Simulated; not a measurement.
# ScI3 monolayer in a perpendicular field, part 2 of 2

Aim: how the ScI3 monolayer screens a field along its normal, and what the field does to its bands. A positive field points along +c.

Plane-wave DFT, PBE-D3(BJ), built-in PAW.

So far, gap on the k-mesh (eV): step 2 (relaxation) 2.04.

### 3. Atoms held, field 0

A sawtooth potential applies the field, turning back in the middle of the vacuum. With the dipole correction the typed value is the field outside the slab. The induced dipole is small, so the SCF threshold is tight.

The cell differs from the one that the last finished run ended in (c 37.978 → 21.355 Å).

Contents of input.yaml:

```yaml
crystal:
  lattice:
    - [7.1458364949, 0.0, 0.0]
    - [-3.5729182475, 6.1884759359, 0.0]
    - [0.0, 0.0, 21.3548346586]
  atoms:
    - { symbol: I, position: [0.6548998747, 0.0, 0.421450231] }
    - { symbol: I, position: [0.0, 0.6548998747, 0.421450231] }
    - { symbol: I, position: [0.3451001253, 0.3451001253, 0.421450231] }
    - { symbol: Sc, position: [0.3333333333, 0.6666666667, 0.5] }
    - { symbol: Sc, position: [0.6666666667, 0.3333333333, 0.5] }
    - { symbol: I, position: [0.3451001253, 0.0, 0.578549769] }
    - { symbol: I, position: [0.0, 0.3451001253, 0.578549769] }
    - { symbol: I, position: [0.6548998747, 0.6548998747, 0.578549769] }
kpoints:
  mp_grid: { grid: [6, 6, 1] }
  band_path:
    path: [[0, 0, 0], [0.5, 0, 0], [0.33333333, 0.33333333, 0], [0, 0, 0]]
    npoints: 16
hamiltonian:
  xc: pbe
  dispersion: d3bj
scf:
  occupations: { method: fermi_dirac, width: 0.02585 }
  convergence: { dr2_threshold: 1.0e-10 }
efield:
  axis: 3
  dipole_correction: true
  ramp_position: 0.97
  ramp_width: 0.06
  amplitude: 0
output:
  dos: { projected: true, e_range: [-6, 5] }
  write_potential: true
  write_density: true
  volumetric_format: npy
  elf: true
```

The run is started by

```sh
$ dft run input.yaml --threads 4 --pin off --max-ram 6144MiB --backend cpu --events-out ev --progress --plain --runs-dir out
```

Numbers of over 12 decimals in the logs are rounded to 6 here.

The log of the run:

```text
[...]
Crystal: 8 atoms, lattice volume = 944.350 Å³
Basis set: ecut = 420 eV, 18389 PW (Γ)
Bands: 75, of which v1, the nominal top of the filled ones, is band 62 counted from 1 (61 counted from 0)
Symmetry: 6 space group operations
k-points: 7 of 36 (time reversal used)
[...]
SCF iter   1: F=—  HF=-49361.011551 eV  |F-HF|=—  |Δ(HF+E_count)|=         —  Δρ=5.36e-4  dr2=4.91e-3  ethr=1.77e-3  p=0.000 e·Å  D=5.08e-15 V/Å  ΔV_dip=-0.00 eV  dr2_dipole=7.16e-9  V_vac-E_F(+/−)=5.12/5.12 eV  ⟨swp⟩=9.7  Hψ=2566  notcnv=0  defer=1
efield: sawtooth ramp at fractional position 0.9700 (set: `efield.ramp_position`, or a place that a band, a saddle search or an elastic batch's reference lends), width 0.0600; the density the first Hamiltonian is built on has a dipole p = 0.000 e·Å; the dipole correction subtracts the counter field D = 5.08e-15 V/Å, which shifts the + side's vacuum level by -0.00 eV against the − side's; the planar-averaged density in the ramp window peaks in size at 1.1e-5 e/Å³
[...]
SCF iter   2: F=—  HF=-49361.018570 eV  |F-HF|=—  |Δ(HF+E_count)|=   7.02e-3  Δρ=3.72e-4  dr2=2.88e-3  ethr=3.96e-6  p=0.000 e·Å  D=1.20e-5 V/Å  ΔV_dip=-0.00 eV  dr2_dipole=1.28e-8  V_vac-E_F(+/−)=5.13/5.13 eV  ⟨swp⟩=3.0  Hψ=949  notcnv=0  defer=39
[...]
SCF iter  10: F=-49361.019943 eV  HF=-49361.019943 eV  |F-HF|=2.04e-10  |Δ(HF+E_count)|=   9.53e-9  Δρ=7.73e-8  dr2=4.79e-11  ethr=1.00e-12  p=-0.000 e·Å  D=-6.01e-8 V/Å  ΔV_dip=0.00 eV  dr2_dipole=3.03e-13  V_vac-E_F(+/−)=5.12/5.12 eV  ⟨swp⟩=14.0  Hψ=2136  notcnv=0
SCF 1 converged in 10 iterations: F = -49361.019943 eV  dr2 = 4.79e-11
[...]
NSCF: frozen V_eff on 49 k-points
efield: sawtooth ramp at fractional position 0.9700 (kept from the solve that this one continues, or follows in the run), width 0.0600; the density the first Hamiltonian is built on has a dipole p = -0.000 e·Å; the dipole correction subtracts the counter field D = -6.01e-8 V/Å, which shifts the + side's vacuum level by +0.00 eV against the − side's; the planar-averaged density in the ramp window peaks in size at 7.8e-6 e/Å³
WARN: The output density's exchange-correlation potential varies sharply where the density is thin. Do not read a vacuum level from v_tot or v_xc, or from such a field of the output density. On a cell that repeats whose density bears no net charge and no dipole along the vacuum's axis use v_es (v_loc + v_h of the components); under efield.dipole_correction with no amplitude use v_es + v_field, which holds any externa [...]
SCF converged after 10 iterations
Free energy (F): -49361.019943 eV
[...]
Internal energy: -49361.019943 eV  (E = F + TS)
E sigma→0 (E₀):  -49361.019943 eV
Fermi energy:    -1.495561 eV
Dipole field:    D = 0.000000 V/Å  (p = 0.000001 e·Å, saw-weighted, corrected)
Work function:   Φ+ = 5.1196 eV   Φ− = 5.1196 eV
Levels:          The Fermi level and band energies are counted from a zero that moves with the ramp; work functions are not
[...]
--- Band table (eV; the first three rows and the last of 7) ---
  k-point 0: bands = [... 58 lower, -2.9330, -2.9330, -2.5024, -2.5024, -0.1830, -0.1830, -0.1525, -0.1074, ... 9 higher]
  k-point 1: bands = [... 58 lower, -2.9948, -2.9561, -2.8579, -2.5940, -0.2601, -0.1721, -0.1414, 0.0302, ... 9 higher]
  k-point 2: bands = [... 58 lower, -3.3137, -3.0455, -2.9710, -2.7271, -0.3550, -0.3213, -0.0789, 0.0681, ... 9 higher]
  k-point 6: bands = [... 58 lower, -3.1762, -3.1762, -2.9049, -2.9049, -0.4164, -0.4164, -0.2676, 0.0601, ... 9 higher]
```

Wall time 37 s (4 threads of Intel Xeon Platinum 8375C at 2.90GHz (Ice Lake), shared host); peak memory 3.2 GiB.

This step gave:

| Item | Value |
| --- | --- |
| dipole along the normal | 1.47e-6 e·Å |
| gap along the path | 2.043 eV |
| smallest direct gap along the path | 2.260 eV |
| ionisation energy, upper face | 6.126 eV |
| electron affinity, upper face | 4.084 eV |
| gap, the smaller of path and mesh | 2.043 eV |

Running mean over a fixed 2.5 Å (it still follows the layers) of the planar mean; the ramp of the sawtooth is left out. Table of electron's electrostatic potential energy less the Fermi level by z:

| z (Å) | electron's electrostatic potential energy less the Fermi level (eV) |
| --- | --- |
| 3.0 | 5.12 |
| 3.5 | 5.12 |
| 4.0 | 5.12 |
| 4.5 | 5.12 |
| 5.0 | 5.12 |
| 5.5 | 5.11 |
| 6.0 | 5.08 |
| 6.5 | 4.94 |
| 7.0 | 4.33 |
| 7.5 | 3.10 |
| 8.0 | 1.83 |
| 8.5 | 0.374 |
| 9.0 | -0.883 |
| 9.5 | -1.97 |
| 10.0 | -2.29 |
| 10.5 | -2.43 |
| 11.0 | -2.38 |
| 11.5 | -2.26 |
| 12.0 | -1.71 |
| 12.5 | -0.534 |
| 13.0 | 0.794 |
| 13.5 | 2.21 |
| 14.0 | 3.47 |
| 14.5 | 4.59 |
| 15.0 | 5.00 |
| 15.5 | 5.09 |
| 16.0 | 5.11 |
| 16.5 | 5.12 |
| 17.0 | 5.12 |
| 17.5 | 5.12 |
| 18.0 | 5.12 |

The density of states has structure finer than the step of the table below, so its rows give means over 0.25 eV, whole bins alone (the curve runs from -6 to 3.02 eV). Peaks (eV: height): -2.640: 35.6, -2.580: 38.7, -1.480: 37.8, 1.110: 39.3, 1.550: 68.4, 2.710: 60.8, 2.770: 54.4.

The density of states by energy, zero at the Fermi level of the run, which the smearing sets inside the gap; means over each step:

energy (eV), density of states (states/eV a cell) and a bar:
```
    -4.50        0.0 
    -4.25        8.0 #############
    -4.00        8.6 ##############
    -3.75        6.0 ##########
    -3.50       14.7 ########################
    -3.25        8.7 ##############
    -3.00        8.4 ##############
    -2.75       13.1 ######################
    -2.50       13.8 #######################
    -2.25       15.8 ##########################
    -2.00       10.6 #################
    -1.75       12.5 #####################
    -1.50       16.7 ############################
    -1.25        7.8 #############
    -1.00        1.0 ##
    -0.75        0.0 
    -0.50        0.0 
    -0.25        0.0 
     0.00        0.0 
     0.25        0.0 
     0.50        0.0 
     0.75        0.0 
     1.00        5.8 ##########
     1.25       14.3 #######################
     1.50       13.6 ######################
     1.75       13.6 ######################
     2.00        0.0 
     2.25        0.0 
     2.50       13.5 ######################
     2.75       18.3 ##############################
```

Projected DOS per atom over height of the atomic layer and energy from the Fermi level. Layers: I3 Sc2 I3 from below.

Values in states/eV, 22 rows by 3 columns, each cell a mean:
```
0.6 4.5 0.6
0.3 2.2 0.3
0.0 0.8 0.0
0.2 6.7 0.2
0.2 5.4 0.2
0.0 0.0 0.0
0.0 0.0 0.0
0.0 0.0 0.0
0.0 0.0 0.0
0.1 0.0 0.1
1.7 0.2 1.7
1.8 0.3 1.8
2.0 0.5 2.0
2.1 1.3 2.1
1.2 0.7 1.2
1.7 0.6 1.7
1.4 0.4 1.4
0.9 0.7 0.9
0.0 0.0 0.0
0.0 0.0 0.0
0.0 0.0 0.0
0.0 0.0 0.0
```
Columns: height of the atomic layer (Å) from 9 to 12.4; rows upwards: energy from the Fermi level (eV) from -5.96 to 2.95.

The electronic bands at the labelled points (eV, zero at the Fermi level of the run, which the smearing sets inside the gap):

```csv
point,band 59,band 60,band 61,band 62,band 63,band 64,band 65,band 66
Γ,-1.44,-1.44,-1.01,-1.01,1.31,1.31,1.34,1.39
halfway,-1.75,-1.50,-1.48,-1.18,1.19,1.26,1.39,1.60
M,-1.82,-1.61,-1.51,-1.22,1.04,1.12,1.44,1.52
halfway,-1.72,-1.67,-1.45,-1.30,1.06,1.09,1.33,1.54
K,-1.68,-1.68,-1.41,-1.41,1.08,1.08,1.23,1.56
halfway,-1.61,-1.54,-1.49,-1.25,1.20,1.21,1.36,1.58
Γ,-1.44,-1.44,-1.01,-1.01,1.31,1.31,1.34,1.39
```

ELF in the ca plane at fractional y = 0.333, with atoms of I and Sc within 0.2 Å of it. It is the smooth field of the valence electrons, not physical close to the nuclei.

Ten even steps from '0' (0.00) to '9' (0.80), each cell a mean:
```
00000000000000000000000048863247997420000000
00000000000000000000000027976578996410000000
00000000000000000000110003798889974200000000
00000000000000000001110133368887631000000000
00000000000000000001102788513432100000000000
00000000000000000000005846820000000000000000
00000000000000000000005835820000000000000000
00000000000000000123313888510100000000000000
00000000000000124678873343101100000000000000
00000000000001358998898410011100000000000000
00000000000012589986678841000000000000000000
00000000000013689863357861000000000000000000
00000000000013689853347862000000000000000000
00000000000012589874468851000000000000000000
00000000000001469987789731145543210000000000
00000000000000146888898412688888742100000000
00000000000000012456653115888789975210000000
00000000000000000001110037875468996410000000
00000000000000000000000048862437997420000000
```
Columns run along c (16.0 Å, from fractional 0.09 to 0.84 of the cell), rows up along a (7.1 Å). Atoms in or near the plane, at fractional coordinates: I at (0.42, 0.35), Sc at (0.50, 0.67), I at (0.58, 0.00).

Electrostatic potential energy in the ca plane at fractional y = 0.333, with atoms of I and Sc within 0.2 Å of it. With pseudopotentials it is smooth inside the atoms' cores, unlike the true potential.

Ten even steps from '0' (-22 eV) to '9' (4 eV), each cell a mean:
```
99999999999999999999999998308960589999999999
99999999999999999999999888511212799999999999
99999999999999999999988777753246899999999999
99999999999999999999886423567788999999999999
99999999999999999999873000157899999999999999
99999999999999999999861000037899999999999999
99999999999999999999850000037899999999999999
99999999999999999999862000057899999999999999
99999999999999999988776322478999999999999999
99999999999999999863356767789999999999999999
99999999999999998511104788899999999999999999
99999999999999997228931689999999999999999999
99999999999999997139950689999999999999999999
99999999999999998315612799999999999999999999
99999999999999998621126899999999999999999999
99999999999999999876678999987678999999999999
99999999999999999999899999741125899999999999
99999999999999999999999998503521699999999999
99999999999999999999999998319971589999999999
```
Columns run along c (16.0 Å, from fractional 0.09 to 0.84 of the cell; values clipped at the 3rd and 97th percentile), rows up along a (7.1 Å). Atoms in or near the plane, at fractional coordinates: I at (0.42, 0.35), Sc at (0.50, 0.67), I at (0.58, 0.00).

Valence density in the ca plane at fractional y = 0.333, with atoms of I and Sc within 0.2 Å of it. It is the smooth field of the valence electrons, not physical close to the nuclei.

Ten steps, logarithmic in the rise over the least value, from '0' (0 e/Å³) to '9' (16 e/Å³), each cell a mean:
```
00000000000000000000000001358984210000000000
00000000000000000000000001246653200000000000
00000000000000000000000011233332100000000000
00000000000000000000001222222211000000000000
00000000000000000000012566411100000000000000
00000000000000000000014787520000000000000000
00000000000000000000014787620000000000000000
00000000000000000000113566410000000000000000
00000000000000000011122232110000000000000000
00000000000000000123332110000000000000000000
00000000000000001245643210000000000000000000
00000000000000001369973210000000000000000000
00000000000000002379984210000000000000000000
00000000000000001358863210000000000000000000
00000000000000001234432100001100000000000000
00000000000000000112221100112221000000000000
00000000000000000001110001233432100000000000
00000000000000000000000001247764210000000000
00000000000000000000000001359985210000000000
```
Columns run along c (16.0 Å, from fractional 0.09 to 0.84 of the cell), rows up along a (7.1 Å). Atoms in or near the plane, at fractional coordinates: I at (0.42, 0.35), Sc at (0.50, 0.67), I at (0.58, 0.00).

The gap is 2.04 eV, with the valence edge 6.13 eV and the conduction edge 4.08 eV under the upper vacuum level. Spin-orbit coupling, left out in this run, matters for the bands of elements this heavy.

### 4. Atoms held, field 0.1 V/Å

Edit input.yaml of step 3 so:

```diff
@@ -30,5 +30,4 @@
   ramp_width: 0.06
-  amplitude: 0
+  amplitude: 0.1
 output:
-  dos: { projected: true, e_range: [-6, 5] }
   write_potential: true
@@ -36,2 +35 @@
   volumetric_format: npy
-  elf: true
```

The log of the run:

```text
[...]
Crystal: 8 atoms, lattice volume = 944.350 Å³
Basis set: ecut = 420 eV, 18389 PW (Γ)
Bands: 75, of which v1, the nominal top of the filled ones, is band 62 counted from 1 (61 counted from 0)
Symmetry: 6 space group operations
k-points: 7 of 36 (time reversal used)
[...]
k-point 0: bands = [... 58 lower, -2.9338, -2.9338, -2.5024, -2.5024, -0.1834, -0.1834, -0.1529, -0.1078, ... 9 higher]
  k-point 1: bands = [... 58 lower, -2.9957, -2.9574, -2.8570, -2.5939, -0.2604, -0.1726, -0.1417, 0.0298, ... 9 higher]
  k-point 2: bands = [... 58 lower, -3.3137, -3.0459, -2.9711, -2.7270, -0.3554, -0.3217, -0.0792, 0.0677, ... 9 higher]
  k-point 6: bands = [... 58 lower, -3.1776, -3.1776, -2.9042, -2.9042, -0.4168, -0.4168, -0.2680, 0.0598, ... 9 higher]
[key lines of the parts left out:]
SCF converged after 12 iterations
Free energy (F): -49361.026502 eV
Fermi energy:    -1.495741 eV
Dipole field:    D = 0.025137 V/Å  (p = 0.131183 e·Å, saw-weighted, corrected)
```

The job ended after 37 s (4 threads; peak memory 3 GiB).

The dipole is 0.131 e·Å, and the gap 2.042 eV.

### 5. Atoms held, field -0.1 V/Å

Edit input.yaml of step 4 so:

```diff
@@ -30,3 +30,3 @@
   ramp_width: 0.06
-  amplitude: 0.1
+  amplitude: -0.1
 output:
```

The log of the run:

```text
[...]
Crystal: 8 atoms, lattice volume = 944.350 Å³
Basis set: ecut = 420 eV, 18389 PW (Γ)
Bands: 75, of which v1, the nominal top of the filled ones, is band 62 counted from 1 (61 counted from 0)
Symmetry: 6 space group operations
k-points: 7 of 36 (time reversal used)
[...]
k-point 0: bands = [... 58 lower, -2.9338, -2.9338, -2.5024, -2.5024, -0.1834, -0.1834, -0.1529, -0.1078, ... 9 higher]
  k-point 1: bands = [... 58 lower, -2.9957, -2.9574, -2.8570, -2.5939, -0.2604, -0.1726, -0.1417, 0.0298, ... 9 higher]
  k-point 2: bands = [... 58 lower, -3.3137, -3.0459, -2.9711, -2.7270, -0.3554, -0.3217, -0.0792, 0.0677, ... 9 higher]
  k-point 6: bands = [... 58 lower, -3.1776, -3.1776, -2.9042, -2.9042, -0.4168, -0.4168, -0.2680, 0.0598, ... 9 higher]
[key lines of the parts left out:]
SCF converged after 12 iterations
Free energy (F): -49361.026502 eV
Fermi energy:    -1.495740 eV
Dipole field:    D = -0.025137 V/Å  (p = -0.131183 e·Å, saw-weighted, corrected)
```

Run time: 36 s. Hardware: 4 threads; peak memory 3 GiB; 2.4 min of CPU time.

The dipole is -0.131 e·Å, and the gap 2.042 eV.

### 6. Response, atoms held

This step: plane-wave DFT, PBE-D3(BJ), built-in PAW; response to a field along the normal, atoms held.

The dipoles give the slope, and the difference of two potentials shows where the field is screened.

This step gave:

```yaml
equivalent_conductor_thickness_p_eps_0ae: 5.368 Å
distance_between_the_outer_atoms: 3.355 Å
```

Dipole of the cell against applied field:

```
applied field (V/Å)  dipole of the cell (e·Å)
            -0.1000                    -0.131
             0.0000                    1.5e-6
             0.1000                     0.131
```

Local field over the applied field, running mean. From the potentials at -0.1 and 0.1 V/Å; running mean over 2.5 Å. Local field over applied field against z:

z (Å), local field over applied field and a bar from the least value:
```
      4.5      0.999 ##############################
      5.0      0.995 ##############################
      5.5      0.986 ##############################
      6.0      0.960 #############################
      6.5      0.898 ###########################
      7.0      0.780 ######################
      7.5      0.619 #################
      8.0      0.443 ###########
      8.5      0.280 #####
      9.0      0.166 #
      9.5      0.125 
     10.0      0.126 
     10.5      0.129 
     11.0      0.128 
     11.5      0.125 
     12.0      0.130 
     12.5      0.191 ##
     13.0      0.324 #######
     13.5      0.495 #############
     14.0      0.668 ###################
     14.5      0.820 ########################
     15.0      0.921 ###########################
     15.5      0.970 #############################
     16.0      0.990 ##############################
     16.5      0.997 ##############################
     17.0      0.999 ##############################
```

Electrons, planar mean, per unit field. The induced electron density by z:

z (Å), induced electron density (e/Å³ per V/Å) and a bar from the least value:
```
      4.5    0.00001 ###############
      5.0    0.00002 ###############
      5.5    0.00006 ###############
      6.0    0.00019 ################
      6.5    0.00052 ##################
      7.0    0.00133 #####################
      7.5    0.00276 ###########################
      8.0    0.00337 ##############################
      8.5    0.00152 ######################
      9.0    0.00077 ###################
      9.5   -0.00009 ###############
     10.0   -0.00132 #########
     10.5   -0.00047 #############
     11.0    0.00089 ###################
     11.5    0.00102 ####################
     12.0    0.00002 ###############
     12.5   -0.00114 ##########
     13.0   -0.00201 ######
     13.5   -0.00348 
     14.0   -0.00232 #####
     14.5   -0.00103 ###########
     15.0   -0.00039 ##############
     15.5   -0.00014 ###############
     16.0   -0.00004 ###############
     16.5   -0.00001 ###############
     17.0    0.00000 ###############
```

The smaller of the gaps on the path and on the k-mesh, counted as 0 under 0.03 eV. The gap stays at 2.04 eV for applied field from -0.1 to 0.1 V/Å.

By hand: between -0.1 and 0.1 V/Å the dipole changes by 0.2624 e·Å, a slope of 1.312 e·Å²/V. A perfect conductor of thickness t has p = ε₀AEt, so t = 180.95 × 1.312 / 44.222 = 5.37 Å (e/ε₀ = 180.95 V·Å, A in Å²).

The induced dipole is that of a conductor 5.37 Å thick.

### 7. Summary of results

```json
{
 "gap without field": "2.04 eV",
 "ionisation energy, upper face": "6.13 eV",
 "electron affinity, upper face": "4.08 eV",
 "equivalent conductor thickness, atoms held": "5.37 Å"
}
```

The induced dipole equals that of a perfect conductor 5.37 Å thick, while the outer atoms lie 3.35 Å apart; an out-of-plane ε follows only once a thickness t is chosen, by 1 − 1/ε = 5.37 Å / t. The gap stays within 0.01 eV of 2.04 eV over the fields run, up to 0.1 V/Å in size. Semilocal functionals give gaps that are too small, and excitons are not included. Spin-orbit coupling is left out, which matters for the bands of elements this heavy.

[Logs are printed without paths, hosts, clocks, repeated set-up lines and the standing remarks that a program may print on its own settings, such as how far it seeks lower states.]

[Hosts, paths, dates, database ids (printed as entryN), source tags and the programs' standing remarks are cut or masked in the printed files.]

[Maps of the electrostatic potential energy from the program leave out the sawtooth potential of an applied field or a dipole correction, so their vacuum need not be flat; planar profiles and work functions include it.]

[The density of states shown here was stored with 400 of the rows of the run's finer table, so its peaks can read low, often by over a quarter, or be missed, and its means over a window can be off by a tenth or more.]
